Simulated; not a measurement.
# ZrO2 (111) on Pb(111): work function and capacitance, part 4 of 6

How does ZrO2 (111) on Pb(111) act as a gate dielectric or work-function layer?

Plane-wave DFT, PBE-D3(BJ), built-in PAW (the session's first sound run).

So far. Step 8 (Field on, atoms free, 7 atoms, units 1, field -0.1 V/Å): The dipole is -0.130 e·Å. Step 9 (Response with the atoms relaxed, 7 atoms, units 1): From the metal's top layer to the film's top atom it is 4.5 Å, gap included. Seen from far outside, the potential is that of a bare conductor whose surface lies 0.84 Å over the top atom: the vacuum-equivalent thickness, -0.84 Å.

## Step 10: Film on the metal, relaxed, 10 atoms, units 2

This step: plane-wave DFT, PBE-D3(BJ), built-in PAW.

System of this step: 2 units of ZrO2 (111) on Pb(111). The cell holds 10 atoms: 4 Pb, 4 O and 2 Zr. Cell: a = 3.585 Å, b = 3.585 Å, c = 32.582 Å, α = 90.0°, β = 90.0°, γ = 120.0°. Regions: metal, 4 atoms (4 Pb); film, 6 atoms (4 O and 2 Zr). Vacuum lies along c.

The next thickness, treated alike, to see whether the work function has settled and what the added layers screen.

The input, input.yaml:

```yaml
crystal:
  lattice:
    - [3.58503138, 0.0, 0.0]
    - [-1.79251569, 3.10472825, 0.0]
    - [0.0, 0.0, 32.58247104]
  atoms:
    - { symbol: Pb, position: [0.0, 0.0, 0.2762221438] }
    - { symbol: Pb, position: [0.66666667, 0.33333333, 0.3622696613] }
    - { symbol: Pb, position: [0.33333333, 0.66666667, 0.4483171788] }
    - { symbol: Pb, position: [0.0, 0.0, 0.5343646963] }
    - { symbol: O, position: [0.3333333333, 0.6666666667, 0.5890198512] }
    - { symbol: Zr, position: [0.9999999933, 6.7e-09, 0.6114795187] }
    - { symbol: O, position: [0.6666666633, 0.3333333367, 0.6339391862] }
    - { symbol: O, position: [0.9999999933, 6.7e-09, 0.6788585212] }
    - { symbol: Zr, position: [0.6666666633, 0.3333333367, 0.7013181887] }
    - { symbol: O, position: [0.3333333333, 0.6666666667, 0.7237778562] }
kpoints:
  mp_grid: { grid: [12, 12, 1] }
hamiltonian:
  xc: pbe
  dispersion: d3bj
scf:
  occupations: { method: fermi_dirac, width: 0.1 }
  convergence: { dr2_threshold: 1.0e-09 }
efield:
  axis: 3
  dipole_correction: true
  ramp_position: 0.97
  ramp_width: 0.06
relax:
  f_tol: 0.005
  max_steps: 90
  constraints: [{ sites: [0, 1] }]
output:
  dos: { projected: true, e_range: [-8, 6] }
  bader: true
  write_potential: true
  write_density: true
  volumetric_format: npy
  elf: true
```

Run with:

```bash
dft run input.yaml --threads 4 --pin off --max-ram 8192MiB --backend cpu --events-out ev --progress --plain --runs-dir out
```

Numbers of over 12 decimals in the logs are rounded to 6 here.

The program printed:

```text
[...]
Crystal: 10 atoms, lattice volume = 362.661 Å³
Basis set: ecut = 420 eV, 6967 PW (Γ), exchange–correlation on 48×48×450 points (8 copies of the dense FFT grid, shifted against one another)
Bands: 63, of which v1, the nominal top of the filled ones, is band 52 counted from 1 (51 counted from 0)
Symmetry: 6 space group operations
[...]
k-points: 19 of 144 (time reversal used)
[...]
SCF iter   1: F=—  HF=-58272.474438 eV  |F-HF|=—  |Δ(HF+E_count)|=         —  Δρ=4.47e-3  dr2=2.72e0  ethr=1.77e-3  p=-0.016 e·Å  D=-7.80e-3 V/Å  ΔV_dip=0.25 eV  dr2_dipole=1.03e0  V_vac-E_F(+/−)=3.77/3.52 eV  ⟨swp⟩=9.6  Hψ=5767  notcnv=0  defer=3
[...]
SCF iter  13: F=-58272.378695 eV  HF=-58272.378695 eV  |F-HF|=5.82e-11  |Δ(HF+E_count)|=   1.11e-8  Δρ=3.72e-7  dr2=9.59e-10  ethr=1.00e-12  p=-0.016 e·Å  D=-7.91e-3 V/Å  ΔV_dip=0.26 eV  dr2_dipole=1.32e-12  V_vac-E_F(+/−)=4.10/3.85 eV  ⟨swp⟩=10.9  Hψ=8365  notcnv=0
[...]
SCF 1 converged in 13 iterations: F = -58272.378695 eV  dr2 = 9.59e-10
[...]
relax step   1: F+E_penalty+E_count = -58272.37869451 eV  Δ(F+E_penalty+E_count) = +0.000e0 eV  max|allowed force component| = 6.988e0 eV/Å  Δτ_max = 0.0000 Å  (13 SCF iters, accepted)
[...]
SCF iter  14: F=-58273.641485 eV  HF=-58273.641485 eV  |F-HF|=2.55e-10  |Δ(HF+E_count)|=   2.74e-9  Δρ=3.02e-7  dr2=3.10e-10  ethr=1.00e-12  p=0.020 e·Å  D=9.85e-3 V/Å  ΔV_dip=-0.32 eV  dr2_dipole=2.44e-11  V_vac-E_F(+/−)=3.56/3.88 eV  ⟨swp⟩=10.2  Hψ=7653  notcnv=0
[...]
SCF 2 converged in 14 iterations: F = -58273.641485 eV  dr2 = 3.10e-10
relax step   2: F+E_penalty+E_count = -58273.64148482 eV  Δ(F+E_penalty+E_count) = -1.263e0 eV  max|allowed force component| = 2.539e0 eV/Å  Δτ_max = 0.1955 Å  (14 SCF iters, accepted)
[...]
SCF iter  13: F=-58274.075048 eV  HF=-58274.075048 eV  |F-HF|=6.26e-10  |Δ(HF+E_count)|=   7.16e-9  Δρ=2.82e-7  dr2=3.97e-10  ethr=1.00e-12  p=-0.014 e·Å  D=-6.93e-3 V/Å  ΔV_dip=0.23 eV  dr2_dipole=2.09e-11  V_vac-E_F(+/−)=4.14/3.91 eV  ⟨swp⟩=8.7  Hψ=8259  notcnv=0
[...]
SCF 3 converged in 13 iterations: F = -58274.075048 eV  dr2 = 3.97e-10
relax step   3: F+E_penalty+E_count = -58274.07504824 eV  Δ(F+E_penalty+E_count) = -4.336e-1 eV  max|allowed force component| = 7.029e-1 eV/Å  Δτ_max = 0.1966 Å  (13 SCF iters, accepted)
[... from here on, the SCF cycles and remarks between the steps are left out ...]
relax step   4: F+E_penalty+E_count = -58274.25822073 eV  Δ(F+E_penalty+E_count) = -1.832e-1 eV  max|allowed force component| = 3.744e-1 eV/Å  Δτ_max = 0.1905 Å  (14 SCF iters, accepted)
relax step   5: F+E_penalty+E_count = -58274.35142396 eV  Δ(F+E_penalty+E_count) = -9.320e-2 eV  max|allowed force component| = 1.204e-1 eV/Å  Δτ_max = 0.1924 Å  (15 SCF iters, accepted)
relax step   6: F+E_penalty+E_count = -58274.40898205 eV  Δ(F+E_penalty+E_count) = -5.756e-2 eV  max|allowed force component| = 6.086e-2 eV/Å  Δτ_max = 0.2000 Å  (15 SCF iters, accepted)
relax step   7: F+E_penalty+E_count = -58274.44451781 eV  Δ(F+E_penalty+E_count) = -3.554e-2 eV  max|allowed force component| = 4.951e-2 eV/Å  Δτ_max = 0.1913 Å  (15 SCF iters, accepted)
relax step   8: F+E_penalty+E_count = -58274.46449678 eV  Δ(F+E_penalty+E_count) = -1.998e-2 eV  max|allowed force component| = 4.929e-2 eV/Å  Δτ_max = 0.1936 Å  (15 SCF iters, accepted)
relax step   9: F+E_penalty+E_count = -58274.47129635 eV  Δ(F+E_penalty+E_count) = -6.800e-3 eV  max|allowed force component| = 2.168e-2 eV/Å  Δτ_max = 0.1751 Å  (16 SCF iters, accepted)
relax step  10: F+E_penalty+E_count = -58274.47143374 eV  Δ(F+E_penalty+E_count) = -1.374e-4 eV  max|allowed force component| = 2.685e-2 eV/Å  Δτ_max = 0.0376 Å  (12 SCF iters, accepted)
relax step  11: F+E_penalty+E_count = -58274.47091724 eV  Δ(F+E_penalty+E_count) = +5.165e-4 eV  max|allowed force component| = 4.651e-2 eV/Å  Δτ_max = 0.0460 Å  (13 SCF iters, rejected (line search))
SCF iter   1: F=—  HF=-58274.479618 eV  |F-HF|=—  |Δ(HF+E_count)|=         —  Δρ=2.82e-3  dr2=3.43e-2  ethr=3.43e-4  p=-0.014 e·Å  D=-6.81e-3 V/Å  ΔV_dip=0.22 eV  dr2_dipole=4.70e-4  V_vac-E_F(+/−)=4.12/3.89 eV  ⟨swp⟩=4.2  Hψ=2865  notcnv=0  defer=7
[...]
SCF iter  13: F=-58274.471590 eV  HF=-58274.471590 eV  |F-HF|=1.31e-10  |Δ(HF+E_count)|=  8.73e-11  Δρ=2.63e-7  dr2=2.73e-10  ethr=1.00e-12  p=-0.015 e·Å  D=-7.31e-3 V/Å  ΔV_dip=0.24 eV  dr2_dipole=6.22e-12  V_vac-E_F(+/−)=4.13/3.89 eV  ⟨swp⟩=9.6  Hψ=7433  notcnv=0
[...]
SCF 12 converged in 13 iterations: F = -58274.471590 eV  dr2 = 2.73e-10
relax step  12: F+E_penalty+E_count = -58274.47159049 eV  Δ(F+E_penalty+E_count) = -1.568e-4 eV  max|allowed force component| = 3.175e-3 eV/Å  Δτ_max = 0.0066 Å  (13 SCF iters, accepted)
[...]
SCF converged after 13 iterations
Free energy (F): -58274.471590 eV
[...]
Internal energy: -58274.395429 eV  (E = F + TS)
E sigma→0 (E₀):  -58274.433510 eV
Entropy (-TS):   -0.076161 eV (-7.616 meV/atom)
Fermi energy:    4.380944 eV
Dipole field:    D = -0.007311 V/Å  (p = -0.014653 e·Å, saw-weighted, corrected)
Work function:   Φ+ = 4.1299 eV   Φ− = 3.8915 eV
[...]
--- Forces (eV/Å), atoms counted from 1 ---
  atom   1  Pb     0.00000000     0.00000000     0.04394391
  atom   2  Pb     0.00000000    -0.00000000    -0.04400572
  atom   3  Pb     0.00000000     0.00000000     0.00015360
  atom   4  Pb     0.00000000    -0.00000000     0.00033500
  atom   5  O      0.00000000    -0.00000000    -0.00092482
  atom   6  Zr     0.00000000    -0.00000000     0.00317469
  atom   7  O     -0.00000000    -0.00000000     0.00051903
  atom   8  O      0.00000000     0.00000000    -0.00153437
  atom   9  Zr     0.00000000     0.00000000    -0.00271247
  atom  10  O      0.00000000     0.00000000     0.00102518
  max |Σ_I F_I| component: 2.60e-5 eV/Å
--- Band table (eV; the first three rows and the last of 19) ---
  k-point 0: bands = [... 48 lower, 1.4356, 3.3476, 5.4572, 5.4572, 5.8286, 5.8639, 5.8639, 7.1132, ... 7 higher]
  k-point 1: bands = [... 48 lower, 1.5662, 3.4357, 5.4707, 5.4985, 5.8602, 5.9406, 5.9775, 7.1933, ... 7 higher]
  k-point 2: bands = [... 48 lower, 1.8792, 3.6578, 5.5397, 5.6545, 5.7129, 6.0143, 6.2130, 6.5042, ... 7 higher]
  k-point 18: bands = [... 48 lower, 2.0941, 2.1558, 2.2969, 3.0507, 3.1044, 3.4955, 4.3092, 4.3171, ... 7 higher]
--- Relaxed structure (12 steps of the walk, 11 accepted, 0 SCFs on fresh bases) ---
  F+E_penalty+E_count = -58274.47159049 eV   max|allowed force component| = 3.175e-3 eV/Å
  atoms:
    - { symbol: Pb, position: [-2.5905204018211068e-17, 1.3372744826604386e-17, 0.2762221438] }
    - { symbol: Pb, position: [0.666667, 0.333333, 0.3622696613] }
    - { symbol: Pb, position: [0.333333, 0.666667, 0.450633] }
[...]
- { symbol: O, position: [0.333333, 0.666667, 0.625524] }
    - { symbol: Zr, position: [1.000000, 6.471942589905224e-18, 0.649849] }
    - { symbol: O, position: [0.666667, 0.333333, 0.672977] }
    - { symbol: O, position: [1.000000, 6.4719425899052265e-18, 0.714888] }
    - { symbol: Zr, position: [0.666667, 0.333333, 0.738013] }
    - { symbol: O, position: [0.333333, 0.666667, 0.762569] }
--- Bader charges: 10 sites ---
  site symbol  charge [e]  shift [e]
     0     Pb     -0.0013     0.0000
     1     Pb      0.0067     0.0000
     2     Pb     -0.0055     0.0000
     3     Pb      0.0387     0.0000
     4      O     -1.3282     0.0003
     5     Zr      2.5806     0.0005
     6      O     -1.2910     0.0002
     7      O     -1.2912     0.0002
     8     Zr      2.6000     0.0005
     9      O     -1.3088     0.0003
  estimated error of the sums over rays = 6.1e-4 e
```

Elapsed: 7.6 min, on 4 threads of Intel Xeon at 2.50GHz (Skylake/Cascade Lake), shared host; peak memory 1.2 GiB; 25 min of CPU time.

Relaxation path:

| step | energy less that of the first step (eV) | largest force component (eV/Å) |
| --- | --- | --- |
| 1 | 0.0000 | 6.9879 |
| 2 | -1.2628 | 2.5393 |
| 3 | -1.6964 | 0.7029 |
| 4 | -1.8795 | 0.3744 |
| 5 | -1.9727 | 0.1204 |
| 6 | -2.0303 | 0.0609 |
| 7 | -2.0658 | 0.0495 |
| 8 | -2.0858 | 0.0493 |
| 9 | -2.0926 | 0.0217 |
| 10 | -2.0927 | 0.0268 |
| 11 | -2.0922 | 0.0465 |
| 12 | -2.0929 | 0.0032 |

Relaxation step 11 was tried and not accepted.

The run keeps the 6 symmetry operations that it works with, so distortions that break them were not tested.

The atoms that moved most (Å):

| atom | dx | dy | dz | length |
| --- | --- | --- | --- | --- |
| O7 | 0.000 | 0.000 | 1.272 | 1.272 |
| O10 | 0.000 | 0.000 | 1.264 | 1.264 |
| Zr6 | 0.000 | 0.000 | 1.250 | 1.250 |
| Zr9 | 0.000 | 0.000 | 1.196 | 1.196 |
| O5 | 0.000 | 0.000 | 1.189 | 1.189 |
| O8 | 0.000 | 0.000 | 1.174 | 1.174 |
| Pb3 | 0.000 | 0.000 | 0.075 | 0.075 |
| Pb4 | 0.000 | 0.000 | -0.035 | 0.035 |

Numbers from this step:

```
energy at zero smearing        : -58274.4335 eV
work function, upper face      : 4.130 eV
work function, lower face      : 3.892 eV
dipole along the normal        : -0.01465 e·Å
step between the vacuum levels : 0.2383 eV
```

The density of states has structure finer than the step of the table below, so its rows give means over 0.5 eV, whole bins alone (the curve runs from -8 to 2 eV). Peaks (eV: height): -7.12: 18.8, -6.88: 15.4, -6.74: 15.7, -4.39: 18.5, -3.19: 14.1, 1.72: 23.5, 1.82: 16.2.

Density of states against energy, zero at the Fermi level; means over each step:

| energy (eV) | density of states (states/eV a cell) |
| --- | --- |
| -7.5 | 5.22 |
| -7.0 | 7.93 |
| -6.5 | 5.52 |
| -6.0 | 2.05 |
| -5.5 | 5.08 |
| -5.0 | 2.82 |
| -4.5 | 4.78 |
| -4.0 | 6.53 |
| -3.5 | 7.50 |
| -3.0 | 7.44 |
| -2.5 | 2.65 |
| -2.0 | 3.83 |
| -1.5 | 2.40 |
| -1.0 | 2.34 |
| -0.5 | 2.18 |
| 0.0 | 2.52 |
| 0.5 | 2.22 |
| 1.0 | 4.55 |
| 1.5 | 11.4 |

Projected DOS per atom over height of the atomic layer and energy from the Fermi level. Layers: Pb Pb Pb Pb O Zr O O Zr O from below.

Ten even steps from '_' (0.00 states/eV) to '@' (4.15 states/eV), each cell a mean:
```
........__@@____@@__
::....::__++____--__
........____________
....__..____________
........____________
........____________
........____________
........____________
..::::..____________
..::::..____________
__..____..__....__::
________==__----__==
________++__::::__++
________==__......==
________--......__--
________..__....__..
________::..::--....
______________..____
__________..----..__
........__..----..__
::......__..::::..__
........____________
```
Columns: height of the atomic layer (Å) from 9 to 24.8 (not evenly spaced); rows upwards: energy from the Fermi level (eV) from -7.95 to 1.95.

Valence density in the ca plane at fractional y = 0.000, with atoms of Pb and Zr and O within 0.2 Å of it. It is the smooth field of the valence electrons, not physical close to the nuclei.

Ten steps, logarithmic in the rise over the least value, from '0' (0.00 × 1e0 e/Å³) to '9' (9.03 × 1e0 e/Å³), each cell a mean:
```
10001111123689863111257887447885310000000000
11111121122467642100135665334554211000000000
11112222212233321001123332222232222100000000
21123333211122110001222222221123333210000000
21123443211111110001222222221123433210000000
21122332211222211001122222221223332100000000
11112222112355432101124553223443211100000000
10011111123578753110146776446775210000000000
00001111124799963211258787558986310000000000
```
Columns run along c (16.0 Å, from fractional 0.39 to 0.88 of the cell), rows up along a (3.6 Å). Atoms in or near the plane, at fractional coordinates: Pb at (0.53, 0.00), Zr at (0.65, 0.00), O at (0.71, 0.00).

ELF in the ca plane at fractional y = 0.000, with atoms of Pb and Zr and O within 0.2 Å of it. It is the smooth field of the valence electrons, not physical close to the nuclei.

Values, 5 rows by 16 columns, each cell a mean:
```
0.12 0.17 0.24 0.30 0.25 0.33 0.27 0.20 0.67 0.43 0.70 0.56 0.06 0.02 0.00 0.00
0.22 0.30 0.33 0.25 0.33 0.35 0.12 0.24 0.19 0.17 0.22 0.14 0.25 0.17 0.01 0.00
0.25 0.34 0.36 0.24 0.24 0.22 0.07 0.44 0.18 0.36 0.08 0.14 0.38 0.27 0.02 0.00
0.19 0.27 0.31 0.27 0.35 0.38 0.16 0.16 0.34 0.17 0.38 0.22 0.17 0.11 0.01 0.00
0.10 0.14 0.23 0.31 0.18 0.28 0.30 0.26 0.59 0.51 0.67 0.63 0.05 0.01 0.00 0.00
```
Columns run along c (16.0 Å, from fractional 0.39 to 0.88 of the cell), rows up along a (3.6 Å). Atoms in or near the plane, at fractional coordinates: Pb at (0.53, 0.00), Zr at (0.65, 0.00), O at (0.71, 0.00).

Electrostatic potential energy in the ca plane at fractional y = 0.000, with atoms of Pb and Zr and O within 0.2 Å of it. With pseudopotentials it is smooth inside the atoms' cores, unlike the true potential.

Values in eV, 5 rows by 16 columns, each cell a mean:
```
  7   6   6   2 -30 -25   4  -4 -39 -18 -17  -5   6   8   8   8
  5   3   0   5  -3   0   7   5  -4   1   3  -2   4   8   8   8
  4   0  -5   5   5   6   8   7   4   5   2  -6   2   8   8   8
  6   4   3   4 -12  -7   6   3 -13  -3   2   0   5   8   8   8
  7   7   6   1 -30 -27   4  -7 -43 -22 -27  -9   6   8   8   8
```
Columns run along c (16.0 Å, from fractional 0.39 to 0.88 of the cell; values clipped at the 3rd and 97th percentile), rows up along a (3.6 Å). Atoms in or near the plane, at fractional coordinates: Pb at (0.53, 0.00), Zr at (0.65, 0.00), O at (0.71, 0.00).

The relaxation took 12 steps and lowered the energy by 2.1 eV; the largest force on the free atoms ends at 0.0032 eV/Å.

The work function is now 4.13 eV, +0.25 eV from the bare metal.

## Step 11: Single point, 10 atoms, units 2, field 0.1 V/Å

The input, input.yaml:

```yaml
crystal:
  lattice:
    - [3.5850313809, 0.0, 0.0]
    - [-1.7925156904, 3.1047282492, 0.0]
    - [0.0, 0.0, 32.58247104]
  atoms:
    - { symbol: Pb, position: [0.0, 0.0, 0.2762221438] }
    - { symbol: Pb, position: [0.6666666667, 0.3333333333, 0.3622696613] }
    - { symbol: Pb, position: [0.3333333333, 0.6666666667, 0.4506329348] }
    - { symbol: Pb, position: [0.0, 0.0, 0.5332783781] }
    - { symbol: O, position: [0.3333333333, 0.6666666667, 0.625524405] }
    - { symbol: Zr, position: [1.0, 0.0, 0.6498488522] }
    - { symbol: O, position: [0.6666666667, 0.3333333333, 0.6729771512] }
    - { symbol: O, position: [1.0, 0.0, 0.714888064] }
    - { symbol: Zr, position: [0.6666666667, 0.3333333333, 0.7380129089] }
    - { symbol: O, position: [0.3333333333, 0.6666666667, 0.7625694791] }
kpoints:
  mp_grid: { grid: [12, 12, 1] }
hamiltonian:
  xc: pbe
  dispersion: d3bj
scf:
  occupations: { method: fermi_dirac, width: 0.1 }
  convergence: { dr2_threshold: 1.0e-10 }
efield:
  axis: 3
  dipole_correction: true
  ramp_position: 0.97
  ramp_width: 0.06
  amplitude: 0.1
output:
  write_potential: true
  write_density: true
  volumetric_format: npy
```

The program printed:

```text
[...]
Crystal: 10 atoms, lattice volume = 362.661 Å³
Basis set: ecut = 420 eV, 6967 PW (Γ)
Bands: 63, of which v1, the nominal top of the filled ones, is band 52 counted from 1 (51 counted from 0)
Symmetry: 6 space group operations
[...]
k-points: 19 of 144 (time reversal used)
[...]
k-point 0: bands = [... 48 lower, 1.4036, 3.3086, 5.5035, 5.5035, 5.7795, 5.9147, 5.9147, 7.2506, ... 7 higher]
  k-point 1: bands = [... 48 lower, 1.5412, 3.3969, 5.5143, 5.5451, 5.8262, 5.9801, 6.0279, 7.3318, ... 7 higher]
  k-point 2: bands = [... 48 lower, 1.8481, 3.6194, 5.5617, 5.6965, 5.7012, 6.0627, 6.2632, 6.4681, ... 7 higher]
  k-point 18: bands = [... 48 lower, 2.0577, 2.1190, 2.2606, 3.0129, 3.0683, 3.4593, 4.2712, 4.2811, ... 7 higher]
[key lines of the parts left out:]
SCF converged after 18 iterations
Free energy (F): -58274.475492 eV
Fermi energy:    4.344130 eV
Dipole field:    D = 0.045427 V/Å  (p = 0.091043 e·Å, saw-weighted, corrected)
```

Elapsed: 52 s, on 4 threads; peak memory 1.1 GiB.

The dipole is 0.0910 e·Å.

## Step 12: Atoms held, 10 atoms, units 2, field -0.1 V/Å

Changes to input.yaml since step 11:

```diff
@@ -29,3 +29,3 @@
   ramp_width: 0.06
-  amplitude: 0.1
+  amplitude: -0.1
 output:
```

The program printed:

```text
[...]
Crystal: 10 atoms, lattice volume = 362.661 Å³
Basis set: ecut = 420 eV, 6967 PW (Γ)
Bands: 63, of which v1, the nominal top of the filled ones, is band 52 counted from 1 (51 counted from 0)
Symmetry: 6 space group operations
[...]
k-points: 19 of 144 (time reversal used)
[...]
k-point 0: bands = [... 48 lower, 1.4666, 3.3850, 5.4092, 5.4092, 5.8150, 5.8150, 5.8736, 6.9548, ... 7 higher]
  k-point 1: bands = [... 48 lower, 1.5930, 3.4729, 5.4244, 5.4505, 5.8545, 5.9286, 5.9398, 7.0389, ... 7 higher]
  k-point 2: bands = [... 48 lower, 1.9097, 3.6947, 5.5029, 5.6065, 5.7386, 5.9686, 6.1642, 6.5381, ... 7 higher]
  k-point 18: bands = [... 48 lower, 2.1288, 2.1911, 2.3315, 3.0868, 3.1390, 3.5301, 4.3456, 4.3514, ... 7 higher]
[key lines of the parts left out:]
SCF converged after 19 iterations
Free energy (F): -58274.478425 eV
Fermi energy:    4.416097 eV
Dipole field:    D = -0.060045 V/Å  (p = -0.120342 e·Å, saw-weighted, corrected)
```

Elapsed: 52 s, on 4 threads; peak memory 1.1 GiB; 3.1 min of CPU time.

The dipole is -0.120 e·Å.

## Step 13: Response with the atoms held, 10 atoms, units 2

This step: plane-wave DFT, PBE-D3(BJ), built-in PAW; a film on a metal in a field, atoms held.

This step gave:

```
equivalent conductor thickness p/(ε₀AE) : 17.18 Å
distance between the outer atoms        : 15.85 Å
vacuum-equivalent thickness             : 0.4453 Å
film thickness                          : 7.471 Å
```

Local field over the applied field, running mean. From the potentials at -0.1 and 0.1 V/Å; running mean over 2.804 and then 2.927 Å. Local field over applied field against z:

| z (Å) | local field over applied field |
| --- | --- |
| 5 | 0.942 |
| 6 | 0.807 |
| 7 | 0.574 |
| 8 | 0.302 |
| 9 | 0.103 |
| 10 | 0.0104 |
| 11 | -0.00564 |
| 12 | 8.5e-4 |
| 13 | 0.00685 |
| 14 | 0.00353 |
| 15 | -0.00295 |
| 16 | -0.00142 |
| 17 | 0.0353 |
| 18 | 0.102 |
| 19 | 0.170 |
| 20 | 0.193 |
| 21 | 0.175 |
| 22 | 0.153 |
| 23 | 0.159 |
| 24 | 0.236 |
| 25 | 0.410 |
| 26 | 0.649 |
| 27 | 0.853 |
| 28 | 0.962 |

The induced electron density oscillates, so the rows of the table below give means over windows of 1 Å about each position, cut where the curve ends. Its maxima inside the range that stand out by 2 % of the span (Å: e/Å³ per V/Å): 7.7: 0.00341, 10.0: 6.2e-4, 12.2: -3.2e-5, 13.6: 2.2e-4, 15.5: 2.7e-4, 17.2: 1.7e-4, 19.8: 9.2e-4, 20.6: 0.00152, 21.3: 1.1e-4, 22.3: 0.00103, 23.5: 0.00129, 25.1: -0.00148. Its minima: 9.1: -2.7e-4, 10.9: -3.0e-4, 12.7: -2.2e-4, 14.2: -2.2e-5, 16.4: -5.9e-4, 18.5: -0.00187, 20.1: 5.1e-4, 21.0: -3.6e-5, 21.7: -0.00128, 23.0: -0.00110, 24.8: -0.00196, 25.6: -0.00323.

Electrons, planar mean, per unit field. Table of induced electron density by z; means over each step:

z (Å), induced electron density (e/Å³ per V/Å) and a bar from the least value:
```
        5    0.00014 ################
        6    0.00068 ###################
        7    0.00235 ##############################
        8    0.00230 ##############################
        9   -0.00010 ##############
       10    0.00034 #################
       11   -0.00020 #############
       12   -0.00007 ##############
       13   -0.00006 ##############
       14    0.00009 ###############
       15    0.00018 ################
       16   -0.00020 #############
       17    0.00001 ###############
       18   -0.00074 ##########
       19   -0.00099 ########
       20    0.00083 ####################
       21    0.00034 #################
       22   -0.00013 ##############
       23   -0.00011 ##############
       24    0.00007 ###############
       25   -0.00197 ##
       26   -0.00228 
       27   -0.00046 ############
       28   -0.00006 ##############
```

From the metal's top layer to the film's top atom it is 7.5 Å, gap included. Seen from far outside, the potential is that of a bare conductor whose surface lies 0.45 Å under the top atom: the vacuum-equivalent thickness, 0.45 Å.

[end of part 4 of 6]

[Logs are printed without paths, hosts, clocks, repeated set-up lines and the standing remarks that a program may print on its own settings, such as how far it seeks lower states.]

[Hosts, paths, dates, database ids (printed as entryN), source tags and the programs' standing remarks are cut or masked in the printed files.]

[Maps of the electrostatic potential energy from the program leave out the sawtooth potential of an applied field or a dipole correction, so their vacuum need not be flat; planar profiles and work functions include it.]
